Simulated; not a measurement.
# Calculated records

Current across vacuum gaps: Au(100) / 4.75 Å vacuum / Au(100) and others. The cell holds 24 atoms: 24 Au. Cell: a = 2.884 Å, b = 2.884 Å, c = 63.611 Å, α = 90.0°, β = 90.0°, γ = 90.0°. It derives from Au. Regions: left lead, 12 atoms (12 Au); right lead, 12 atoms (12 Au). Vacuum lies along c. The calculation used plane-wave DFT, PBEsol, PAW files; density and current solved under bias between two reservoirs (Landauer), atoms on ideal sites, with cutoff 420 eV, 7×7×1 k-mesh, Fermi-Dirac occupations, smearing width 0.1 eV, left face Au(100), right face Au(100), gap 4.75 A, plane to plane in one of its runs. The I/V at 0.6 V, gap 3.25 Å is 0.5902 G0 per cell and the I/V at 0.6 V, gap 4.75 Å is 0.05553 G0 per cell. The I/V at 0.6 V, gap 6.5 Å is 0.001205 G0 per cell. The decay constant β over all gaps is 1.91 Å⁻¹ and the decay constant β between the two widest gaps is 2.19 Å⁻¹. The apparent barrier ħ²β²/8m from the widest gaps is 4.56 eV. It took 3 runs, 9.8 min in all on 8 threads of Arm Neoverse V1, shared host (the runs of this entry). Between the two widest gaps the current (at 0.6 V) falls by a factor of 8.9 per ångström (β = 2.2 Å⁻¹), an apparent barrier of 4.6 eV. The gaps are counted from plane to plane of nuclei. The program's warnings: xc potential rough in thin density. On every other k-point the current at 3.25 Å differs by up to 5.4 % (at 0.6 V), a sign, though no proof, that the mesh serves. Spin-orbit coupling is left out, which matters for Au.

[Hosts, paths, dates, database ids (printed as entryN), source tags and the programs' standing remarks are cut or masked in the printed files.]
